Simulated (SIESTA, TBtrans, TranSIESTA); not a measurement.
**5 atomic layers of AlAs(001), As-terminated, between Al(100) leads: electron transport**

A study of how the conductance of 5 atomic layers of AlAs(001), As-terminated, between Al(100) leads changes with the level of theory. The current runs along the third cell vector; the first and last atoms are layers of the leads.

Main program and level: SIESTA 5.4.2, TranSIESTA 5.4.2 and TBtrans 5.4.2; PBE, numerical atomic orbitals (DZP), PseudoDojo norm-conserving files converted to PSML; other levels are named step by step, in the first sound run; inputs show where later runs differ.

**1. The starting structure**

The cell holds 31 atoms: 28 Al and 3 As. Its edges and angles: a = 4.040 Å, b = 4.040 Å, c = 32.862 Å, α = 90.0°, β = 90.0°, γ = 90.0°. Regions: left electrode layer, 8 atoms (8 Al); scattering region, 15 atoms (12 Al and 3 As); right electrode layer, 8 atoms (8 Al). The structure's axis is c.

Structure file:

```xyz
31
Lattice="4.0400 0.0000 0.0000 0.0000 4.0400 0.0000 0.0000 0.0000 32.8624" Properties=species:S:1:pos:R:3 pbc="T T T"
Al    0.0000    0.0000    1.0100
Al    2.0200    2.0200    1.0100
Al    2.0200    0.0000    3.0300
Al    0.0000    2.0200    3.0300
Al    0.0000    0.0000    5.0500
Al    2.0200    2.0200    5.0500
Al    2.0200    0.0000    7.0700
Al    0.0000    2.0200    7.0700
Al    0.0000    0.0000    9.0900
Al    2.0200    2.0200    9.0900
Al    2.0200    0.0000   11.1100
Al    0.0000    2.0200   11.1100
As    0.0000    0.0000   12.5487
Al    2.0200    0.0000   13.9850
As    2.0200    2.0200   15.4212
Al    0.0000    2.0200   16.8574
As    0.0000    0.0000   18.2937
Al    2.0200    0.0000   19.7324
Al    0.0000    2.0200   19.7324
Al    0.0000    0.0000   21.7524
Al    2.0200    2.0200   21.7524
Al    2.0200    0.0000   23.7724
Al    0.0000    2.0200   23.7724
Al    0.0000    0.0000   25.7924
Al    2.0200    2.0200   25.7924
Al    2.0200    0.0000   27.8124
Al    0.0000    2.0200   27.8124
Al    0.0000    0.0000   29.8324
Al    2.0200    2.0200   29.8324
Al    2.0200    0.0000   31.8524
Al    0.0000    2.0200   31.8524
```

**2. The electrode**

First the electrode alone: a periodic run of one principal layer, saved for the self-energies. Its Fermi level is the reference for all that follows.

Contents of ELEC.fdf:

```
SystemLabel ELEC
NumberOfAtoms 8
NumberOfSpecies 2
%block ChemicalSpeciesLabel
  1 13 Al
  2 33 As
%endblock ChemicalSpeciesLabel
LatticeConstant 1.0 Ang
%block LatticeVectors
  4.040000 0.000000 0.000000
  0.000000 4.040000 0.000000
  0.000000 0.000000 8.080000
%endblock LatticeVectors
AtomicCoordinatesFormat Ang
%block AtomicCoordinatesAndAtomicSpecies
  0.000000 0.000000 1.010000 1
  2.020000 2.020000 1.010000 1
  2.020000 0.000000 3.030000 1
  0.000000 2.020000 3.030000 1
  0.000000 0.000000 5.050000 1
  2.020000 2.020000 5.050000 1
  2.020000 0.000000 7.070000 1
  0.000000 2.020000 7.070000 1
%endblock AtomicCoordinatesAndAtomicSpecies
XC.Functional GGA
XC.Authors PBE
PAO.BasisSize DZP
PAO.EnergyShift 0.01 Ry
PAO.SplitNorm 0.15
Mesh.Cutoff 250 Ry
ElectronicTemperature 300 K
Spin non-polarized
MaxSCFIterations 200
SCF.MustConverge true
SCF.DM.Tolerance 0.0001
SCF.H.Tolerance 0.001 eV
SCF.Mixer.Method Pulay
SCF.Mixer.Weight 0.05
SCF.Mixer.History 10
WriteMullikenPop 1
%block kgrid.MonkhorstPack
  6 0 0 0.0
  0 6 0 0.0
  0 0 12 0.0
%endblock kgrid.MonkhorstPack
Diag.ParallelOverK true
TS.HS.Save true
TS.DE.Save true
```

Command:

```console
$ OMP_NUM_THREADS=1 mpirun -n 4 siesta ELEC.fdf > dzp.lead.out
```

The log of the run:

```text
[set-up: chosen lines alone; mixer, timer, moment and ruler lines and repeats of a warning are left out throughout]
                           *  WELCOME TO SIESTA  *
reinit: Reading from file ELEC.fdf
reinit: System Label: ELEC
Semicore shell(s) with 10 electrons included in the valence for As
%block PAO.Basis                 # Define Basis set
# WARNING: This information might be incomplete!
Al                    2                    # Species label, number of l-shells
 n=3   0   2                         # n, l, Nzeta
   6.130      4.449
   1.000      1.000
 n=3   1   2 P   1                   # n, l, Nzeta, Polarization, NzetaPol
   7.969      5.883
   1.000      1.000
As                    4                    # Species label, number of l-shells
 n=4   0   2                         # n, l, Nzeta
   4.878      3.442
   1.000      1.000
 n=4   1   2                         # n, l, Nzeta
   6.330      4.543
   1.000      1.000
 n=3   2   1                         # n, l, Nzeta
   2.547
   1.000
 n=4   2   1                         # n, l, Nzeta
   6.330
   1.000
%endblock PAO.Basis
siesta: System type = bulk
initatomlists: Number of atoms, orbitals, and projectors:      8   104   144
redata: Spin configuration                          = none
redata: Mesh Cutoff                                 =   250.0000 Ry
redata: Max. number of SCF Iter                     =      200
Total number of electrons:    24.000000
siesta: k-grid: Number of k-points = 240
Attempting to read DM from file... Failed...
InitMesh: MESH = 40 x 40 x 80 = 128000
InitMesh: Mesh cutoff (required, used) =   250.000   270.931 Ry
[...]
iscf     Eharris(eV)        E_KS(eV)     FreeEng(eV)     dDmax    Ef(eV) dHmax(eV)
   scf:    1     -481.147453     -503.927967     -503.934784  1.649032 -4.636095  0.067310
   scf:    2     -503.929776     -503.928872     -503.935675  0.001825 -4.638046  0.063763
   scf:    3     -503.944680     -503.936961     -503.943513  0.031350 -4.674438  0.000718
   scf:    4     -503.936961     -503.936961     -503.943513  0.000088 -4.674454  0.000393
SCF Convergence by DM+H criterion
max |DM_out - DM_in|         :     0.0000877021
max |H_out - H_in|      (eV) :     0.0003925627
SCF cycle converged after 4 iterations
[...]
siesta: E_KS(eV) =             -503.9370
[...]
Max    0.000000    constrained
[...]
siesta: Final energy (eV):
siesta:  Band Struct. =    -218.886643
siesta:       Kinetic =     184.733382
siesta:       Hartree =       0.758934
siesta:         Edftu =       0.000000
siesta:       Eso     =       0.000000
siesta:    Ext. field =       0.000000
siesta:         Exch. =    -201.165648
siesta:         Corr. =     -34.619771
siesta:     Bulk bias =       0.000000
siesta:   Exch.-corr. =    -235.785420
siesta:  Ion-electron =    -168.999287
siesta:       Ion-ion =    -284.644571
siesta:       Ekinion =       0.000000
siesta: D3 dispersion =       0.000000
siesta:         Total =    -503.936961
siesta:         Fermi =      -4.674454
[...]
WARNING: BASIS_ENTHALPY and BASIS_HARRIS_ENTHALPY files are deprecated. They will be removed in future releases.
[...]
Mulliken Atomic Populations:
Atom #   charge [q] valence [e]  Species
     1     0.000000    3.000000  Al
     2     0.000000    3.000000  Al
     3     0.000000    3.000000  Al
     4    -0.000000    3.000000  Al
     5     0.000000    3.000000  Al
     6    -0.000000    3.000000  Al
     7    -0.000000    3.000000  Al
     8    -0.000000    3.000000  Al
--------------------
 Total     0.000000
[...]
Job completed
Job completed
```

The job ended after 15 s (4 MPI ranks of Arm Neoverse V1, shared host; peak memory 0.86 GiB).

This step gave:

```yaml
free_energy: -503.9435 eV
fermi_energy: -4.674 eV
orbitals: 104
largest_coupling_past_the_next_principal_layer: 0 eV
```

SIESTA lists orbital radii in bohr. The longest on the lead's atoms, 7.97 bohr, is 4.22 Å, so two such orbitals overlap up to 8.43 Å; the nearest atoms of layers two apart are 10.30 Å apart. The projectors of the pseudopotentials let the Hamiltonian reach a little farther than the overlap.

A principal layer may touch only the next one. The stored Hamiltonian has no element past the next layer.

[end of part 1 of 5]

[Logs are printed without paths, hosts, clocks, repeated set-up lines and the standing remarks that a program may print on its own settings, such as how far it seeks lower states.]

[Hosts, paths, dates, database ids (printed as entryN), source tags and the programs' standing remarks are cut or masked in the printed files.]

[The hand estimate by Mott's formula is printed only where it lies within 25 % of the full integral.]
